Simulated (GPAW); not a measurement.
# Work function of NbSi2N4 monolayer at several levels

Aim: the work function of both faces of NbSi2N4 monolayer, and its spread over functionals and bases.

Main program and level: GPAW 26.7.0; GPAW, PAW setups; layer in a repeated cell with vacuum, relaxation of atoms and in-plane cell, in the first sound run; inputs show where later runs differ.

Most raw output is cut from this account.

### 1. Set-up

The cell holds 7 atoms: 4 N, 2 Si and 1 Nb. Its edges and angles: a = 2.920 Å, b = 2.920 Å, c = 21.159 Å, α = 90.0°, β = 90.0°, γ = 120.0°. Vacuum lies along c.

### 2. Relaxation

Forces are removed first; all later runs use this geometry.

run.py reads:

```python
import json
import numpy as np
from ase import Atoms
from ase.filters import FrechetCellFilter
from ase.optimize import BFGS
from gpaw import GPAW, PW

slab = Atoms(
    ['N', 'Si', 'N', 'Nb', 'N', 'Si', 'N'],
    positions=[
        [0.00000, 0.00000, 7.00000],
        [-0.00000, 1.68586, 7.46943],
        [-0.00000, 1.68586, 9.21943],
        [0.00000, 0.00000, 10.57937],
        [-0.00000, 1.68586, 11.93930],
        [-0.00000, 1.68586, 13.68930],
        [0.00000, 0.00000, 14.15873]],
    cell=[[2.92, 0.0, 0.0], [-1.46, 2.52879, 0.0], [0.0, 0.0, 21.1587]],
    pbc=[True, True, True],
    magmoms=[0.0, 0.0, 0.0, 1.0, 0.0, 0.0, 0.0])

slab.calc = GPAW(mode=PW(600), xc='PBE', kpts={'size': (12, 12, 1), 'gamma': True},
                 occupations={'name': 'fermi-dirac', 'width': 0.05}, nbands='200%',
                 convergence={'density': 1e-05}, maxiter=200,
                 symmetry={'tolerance': 1e-3}, txt='slab.txt')
result = {}
# The in-plane cell is free; stress needs a cell that repeats along all three vectors
path = []
opt = BFGS(FrechetCellFilter(slab, mask=[1, 1, 0, 0, 0, 1]), maxstep=0.2)
opt.attach(lambda: path.append((slab.get_potential_energy(), slab.positions.tolist(), slab.get_forces().tolist())))
result['relaxed'] = bool(opt.run(fmax=0.02, steps=45))
result['path'] = path
result['cell'] = slab.cell.tolist()
print('in-plane lattice', slab.cell.cellpar().round(4)[[0, 1, 5]])
energy = slab.get_potential_energy()
fermi = slab.calc.get_fermi_level()
v = slab.calc.get_electrostatic_potential().mean((0, 1)) - fermi
n = slab.calc.get_pseudo_density().mean((0, 1))
L = slab.cell[2, 2]
z = np.arange(len(v)) * L / len(v)
low, high = slab.positions[:, 2].min(), slab.positions[:, 2].max()
below, above = np.interp([low - 4.8, high + 4.8], z, v)
slopes = [np.interp(x, z, np.gradient(v, z)) for x in (low - 4.8, high + 4.8)]
eps = np.array([[slab.calc.get_eigenvalues(k, s) for k in range(len(slab.calc.get_ibz_k_points()))]
                for s in range(slab.calc.get_number_of_spins())]) - fermi
top, bottom = eps[eps < 0].max(), eps[eps > 0].min()
dipole = slab.get_dipole_moment()[2]
print(f'energy {energy:.4f} eV, Fermi level {fermi:.4f} eV, dipole {dipole:.5f} e A')
print(f'potential 4.8 A off the faces, from the Fermi level: lower {below:.4f} eV, upper {above:.4f} eV')
print(f'slope of the potential there: lower {slopes[0]:.5f}, upper {slopes[1]:.5f} eV/A')
print(f'nearest levels on the mesh: {top:.4f} and {bottom:.4f} eV')
print('magnetic moment', round(slab.get_magnetic_moment(), 3))
result.update(energy=energy, fermi=fermi, dipole=dipole, below=below, above=above, slopes=slopes, edges=[top, bottom],
              z=z.tolist(), v=v.tolist(), n=n.tolist(), positions=slab.positions.tolist(),
              forces=slab.get_forces(apply_constraint=False).tolist(), moments=slab.get_magnetic_moments().tolist())
json.dump(result, open('result.json', 'w'))
```

Started as:

```
> OMP_NUM_THREADS=1 OPENBLAS_NUM_THREADS=1 python run.py
```

Elapsed: 34 min, on 1 thread of Arm Neoverse V2, shared host; peak memory 0.75 GiB.

Numbers from this step:

```
dipole along the normal                    : 5.60e-4 e·Å
levels nearest the Fermi level on the mesh : -0.02930, 0.05926 eV from the Fermi level
site moments                               : 0.004043, 0.009108, 0.002488, 0.5444, 0.002488, 0.009108, 0.004043 μB
sum of the site moments                    : 0.5757 μB
```

The electrostatic potential energy of an electron (without an applied field's), less the Fermi level, planar mean oscillates, so the rows of the table below give means over windows of 1.06 Å about each position, cut where the curve ends. Its maxima inside the range that stand out by 2 % of the span (Å: eV): 8.6: 0.296, 9.7: -7.77, 11.5: -7.78, 12.5: 0.292. Its minima: 7.1: -22.8, 9.3: -12.5, 10.6: -27.2, 11.8: -12.5, 14.0: -22.8.

The electrostatic potential energy of an electron (without an applied field's), less the Fermi level, planar mean by z; means over each step:

```
z (Å)  electrostatic potential energy of an electron (without an applied field's), less the Fermi level, planar mean (eV)
 0.53                                                                                                                5.51
 1.59                                                                                                                5.51
 2.65                                                                                                                5.51
 3.71                                                                                                                5.51
 4.77                                                                                                                5.48
 5.83                                                                                                                4.37
 6.89                                                                                                               -13.3
 7.95                                                                                                               -11.3
 9.01                                                                                                               -5.33
10.07                                                                                                               -15.8
11.13                                                                                                               -15.1
12.19                                                                                                               -4.98
13.25                                                                                                               -12.2
14.31                                                                                                               -12.4
15.37                                                                                                                4.50
16.43                                                                                                                5.47
17.49                                                                                                                5.51
18.55                                                                                                                5.51
19.61                                                                                                                5.51
20.67                                                                                                                5.51
```

The pseudo valence density, planar mean oscillates, so the rows of the table below give means over windows of 1 Å about each position, cut where the curve ends. Its maxima inside the range that stand out by 2 % of the span (Å: e/Å³): 7.1: 0.859, 9.5: 0.761, 10.6: 1.60, 11.6: 0.761, 14.1: 0.859. Its minima: 8.3: 0.240, 9.9: 0.661, 11.3: 0.661, 12.9: 0.240.

Table of pseudo valence density, planar mean by z; means over each step:

```
z (Å)  pseudo valence density, planar mean (e/Å³)
    3                                      7.4e-6
    4                                      1.7e-4
    5                                     0.00438
    6                                       0.119
    7                                       0.709
    8                                       0.329
    9                                       0.552
   10                                       0.912
   11                                        1.04
   12                                       0.621
   13                                       0.294
   14                                       0.714
   15                                       0.192
   16                                     0.00729
   17                                      2.9e-4
   18                                      1.2e-5
```

Site moment by atom:

```
atom  site moment (μB)
  N1             0.004
 Si2             0.009
  N3             0.002
 Nb4             0.544
  N5             0.002
 Si6             0.009
  N7             0.004
```

The relaxation lowered the energy of the cell by 0.287 eV (energies extrapolated to zero smearing; the optimiser's log prints free energies). The largest force left on a free atom is 0.0065 eV/Å.

### 3. The slab's potential

The work function is the vacuum plateau of the electrostatic potential less the Fermi level; a dipole layer lets the two faces have plateaus of their own.

This step: GPAW, PAW setups; slab in vacuum (GPAW 26.7.0).

The cell differs from the one that the last finished run ended in (c 21.159 → 21.084 Å).

run.py reads:

```python
import json
import numpy as np
from ase import Atoms
from gpaw import GPAW, PW

slab = Atoms(
    ['N', 'Si', 'N', 'Nb', 'N', 'Si', 'N'],
    positions=[
        [-0.00000, -0.00000, 7.00000],
        [-0.00000, 1.69537, 7.51911],
        [-0.00000, 1.69537, 9.27857],
        [-0.00000, -0.00000, 10.54175],
        [-0.00000, 1.69537, 11.80491],
        [-0.00000, 1.69537, 13.56437],
        [-0.00000, -0.00000, 14.08348]],
    cell=[[2.93648, -0.0, 0.0], [-1.46824, 2.54306, 0.0], [0.0, 0.0, 21.0835]],
    pbc=[True, True, False],
    magmoms=[0.0, 0.0, 0.0, 1.0, 0.0, 0.0, 0.0])

slab.calc = GPAW(mode=PW(500), xc='PBE', kpts={'size': (12, 12, 1), 'gamma': True},
                 occupations={'name': 'fermi-dirac', 'width': 0.05}, nbands='200%',
                 convergence={'density': 1e-05}, maxiter=200,
                 poissonsolver={'dipolelayer': 'xy'},
                 symmetry={'tolerance': 1e-3}, txt='slab.txt')
result = {}
energy = slab.get_potential_energy()
fermi = slab.calc.get_fermi_level()
v = slab.calc.get_electrostatic_potential().mean((0, 1)) - fermi
n = slab.calc.get_pseudo_density().mean((0, 1))
L = slab.cell[2, 2]
z = np.arange(len(v)) * L / len(v)
low, high = slab.positions[:, 2].min(), slab.positions[:, 2].max()
below, above = np.interp([low - 4.8, high + 4.8], z, v)
slopes = [np.interp(x, z, np.gradient(v, z)) for x in (low - 4.8, high + 4.8)]
eps = np.array([[slab.calc.get_eigenvalues(k, s) for k in range(len(slab.calc.get_ibz_k_points()))]
                for s in range(slab.calc.get_number_of_spins())]) - fermi
top, bottom = eps[eps < 0].max(), eps[eps > 0].min()
dipole = slab.get_dipole_moment()[2]
print(f'energy {energy:.4f} eV, Fermi level {fermi:.4f} eV, dipole {dipole:.5f} e A')
print(f'potential 4.8 A off the faces, from the Fermi level: lower {below:.4f} eV, upper {above:.4f} eV')
print(f'slope of the potential there: lower {slopes[0]:.5f}, upper {slopes[1]:.5f} eV/A')
print(f'nearest levels on the mesh: {top:.4f} and {bottom:.4f} eV')
print('magnetic moment', round(slab.get_magnetic_moment(), 3))
result.update(energy=energy, fermi=fermi, dipole=dipole, below=below, above=above, slopes=slopes, edges=[top, bottom],
              z=z.tolist(), v=v.tolist(), n=n.tolist(), positions=slab.positions.tolist(),
              forces=slab.get_forces(apply_constraint=False).tolist(), moments=slab.get_magnetic_moments().tolist())
json.dump(result, open('result.json', 'w'))
```

The job ended after 2 min (1 thread; peak memory 0.32 GiB).

This step gave:

```yaml
dipole_along_the_normal: -2.95e-4 e·Å
levels_nearest_the_fermi_level_on_the_mesh: -0.02603, 0.05835 eV from the Fermi level
upper_work_function: 5.503 eV
lower_work_function: 5.496 eV
site_moments: 0.004021, 0.009180, 0.002477, 0.5426, 0.002477, 0.009180, 0.004021 μB
sum_of_the_site_moments: 0.5740 μB
```

The electrostatic potential energy of an electron (without an applied field's), less the Fermi level, planar mean oscillates, so the rows of the table below give means over windows of 1.04 Å about each position, cut where the curve ends. Its maxima inside the range that stand out by 2 % of the span (Å: eV): 8.7: 0.229, 9.7: -7.76, 11.4: -7.76, 12.4: 0.231. Its minima: 7.2: -22.8, 9.3: -12.5, 10.5: -27.2, 11.8: -12.5, 13.9: -22.8.

Table of electrostatic potential energy of an electron (without an applied field's), less the Fermi level, planar mean by z; means over each step:

```
z (Å)  electrostatic potential energy of an electron (without an applied field's), less the Fermi level, planar mean (eV)
 0.52                                                                                                                5.50
 1.56                                                                                                                5.50
 2.60                                                                                                                5.50
 3.64                                                                                                                5.49
 4.68                                                                                                                5.46
 5.72                                                                                                                4.59
 6.76                                                                                                               -11.3
 7.80                                                                                                               -13.6
 8.84                                                                                                               -4.13
 9.88                                                                                                               -13.5
10.92                                                                                                               -18.0
11.96                                                                                                               -6.64
13.00                                                                                                               -7.95
14.04                                                                                                               -17.1
15.08                                                                                                                3.21
16.12                                                                                                                5.42
17.16                                                                                                                5.50
18.20                                                                                                                5.50
19.24                                                                                                                5.50
20.28                                                                                                                5.50
```

Pseudo valence density, planar mean against z:

```
z (Å)  pseudo valence density, planar mean (e/Å³)
 0.00                                           0
 0.56                                      1.9e-6
 1.13                                           0
 1.69                                      2.2e-6
 2.26                                      1.9e-6
 2.82                                      5.9e-6
 3.39                                      2.1e-5
 3.95                                      1.1e-4
 4.52                                      6.7e-4
 5.08                                     0.00412
 5.65                                      0.0265
 6.21                                       0.174
 6.78                                       0.743
 7.34                                       0.723
 7.91                                       0.291
 8.47                                       0.271
 9.04                                       0.639
 9.60                                       0.727
10.17                                       0.995
10.73                                        1.39
11.29                                       0.662
11.86                                       0.731
12.42                                       0.346
12.99                                       0.249
13.55                                       0.512
14.12                                       0.843
14.68                                       0.313
15.25                                      0.0493
15.81                                     0.00747
16.38                                     0.00119
16.94                                      1.9e-4
17.51                                      3.5e-5
18.07                                      6.9e-6
18.64                                      3.3e-6
19.20                                           0
19.77                                      2.1e-6
20.33                                           0
20.90                                      1.9e-6
```

Force by atom:

```
atom  x (eV/Å)  y (eV/Å)  z (eV/Å)   size
  N1     0.000     0.000    -0.185  0.185
 Si2     0.000     0.000     0.029  0.029
  N3     0.000     0.000     0.040  0.040
 Nb4     0.000     0.000     0.000  0.000
  N5     0.000     0.000    -0.040  0.040
 Si6     0.000     0.000    -0.029  0.029
  N7     0.000     0.000     0.185  0.185
```

The potential is flat to 9.8e-4 eV/Å where it is read, so the vacuum is wide enough.

### 4. Self-consistent run: xc = "revPBE"

The same geometry under revPBE, to see how far the functional moves the levels against the vacuum.

run.py: that of step 3 with these lines changed.

```diff
@@ -19,3 +19,3 @@
 
-slab.calc = GPAW(mode=PW(500), xc='PBE', kpts={'size': (12, 12, 1), 'gamma': True},
+slab.calc = GPAW(mode=PW(500), xc='revPBE', kpts={'size': (12, 12, 1), 'gamma': True},
                  occupations={'name': 'fermi-dirac', 'width': 0.05}, nbands='200%',
```

It took 2 min on 1 thread; peak memory 0.32 GiB.

This step gave:

```yaml
levels_nearest_the_fermi_level_on_the_mesh: -0.08982, 0.07370 eV from the Fermi level
upper_work_function: 5.334 eV
lower_work_function: 5.327 eV
site_moments: 0.003979, 0.009632, 9.39e-4, 0.5670, 9.39e-4, 0.009632, 0.003979 μB
sum_of_the_site_moments: 0.5961 μB
```

The electrostatic potential energy of an electron (without an applied field's), less the Fermi level, planar mean oscillates, so the rows of the table below give means over windows of 1.04 Å about each position, cut where the curve ends. Its maxima inside the range that stand out by 2 % of the span (Å: eV): 8.7: 0.110, 9.7: -7.88, 11.4: -7.88, 12.4: 0.113. Its minima: 7.2: -23.0, 9.3: -12.6, 10.5: -27.3, 11.8: -12.6, 13.9: -23.0.

Electrostatic potential energy of an electron (without an applied field's), less the Fermi level, planar mean against z; means over each step:

z (Å), electrostatic potential energy of an electron (without an applied field's), less the Fermi level, planar mean (eV) and a bar from the least value:
```
     0.52        5.3 ##############################
     1.56        5.3 ##############################
     2.60        5.3 ##############################
     3.64        5.3 ##############################
     4.68        5.3 ##############################
     5.72        4.4 #############################
     6.76      -11.4 #########
     7.80      -13.7 ######
     8.84       -4.2 ##################
     9.88      -13.6 ######
    10.92      -18.1 
    11.96       -6.8 ###############
    13.00       -8.1 #############
    14.04      -17.3 #
    15.08        3.1 ###########################
    16.12        5.3 ##############################
    17.16        5.3 ##############################
    18.20        5.3 ##############################
    19.24        5.3 ##############################
    20.28        5.3 ##############################
```

The pseudo valence density, planar mean by z:

z (Å), pseudo valence density, planar mean (e/Å³) and a bar:
```
     0.00       0.00 
     0.56       0.00 
     1.13       0.00 
     1.69       0.00 
     2.26       0.00 
     2.82       0.00 
     3.39       0.00 
     3.95       0.00 
     4.52       0.00 
     5.08       0.00 
     5.65       0.03 #
     6.21       0.17 ####
     6.78       0.74 ################
     7.34       0.72 ################
     7.91       0.29 ######
     8.47       0.27 ######
     9.04       0.64 ##############
     9.60       0.73 ################
    10.17       0.99 #####################
    10.73       1.39 ##############################
    11.29       0.66 ##############
    11.86       0.73 ################
    12.42       0.35 #######
    12.99       0.25 #####
    13.55       0.51 ###########
    14.12       0.84 ##################
    14.68       0.31 #######
    15.25       0.05 #
    15.81       0.01 
    16.38       0.00 
    16.94       0.00 
    17.51       0.00 
    18.07       0.00 
    18.64       0.00 
    19.20       0.00 
    19.77       0.00 
    20.33       0.00 
    20.90       0.00
```

Site moment by atom:

```
atom  site moment (μB)
  N1             0.004
 Si2             0.010
  N3             0.001
 Nb4             0.567
  N5             0.001
 Si6             0.010
  N7             0.004
```

Force by atom:

```
atom  x (eV/Å)  y (eV/Å)  z (eV/Å)   size
  N1     0.000     0.000    -0.342  0.342
 Si2     0.000     0.000     0.035  0.035
  N3     0.000     0.000    -0.038  0.038
 Nb4     0.000     0.000     0.000  0.000
  N5     0.000     0.000     0.038  0.038
 Si6     0.000     0.000    -0.035  0.035
  N7     0.000     0.000     0.342  0.342
```

The upper face's work function is 5.334 eV, against 5.503 eV in the first plane-wave PBE run at this geometry.

(Part 1 of 3 ends here.)

[Logs are printed without paths, hosts, clocks, repeated set-up lines and the standing remarks that a program may print on its own settings, such as how far it seeks lower states.]

[Hosts, paths, dates, database ids (printed as entryN), source tags and the programs' standing remarks are cut or masked in the printed files.]
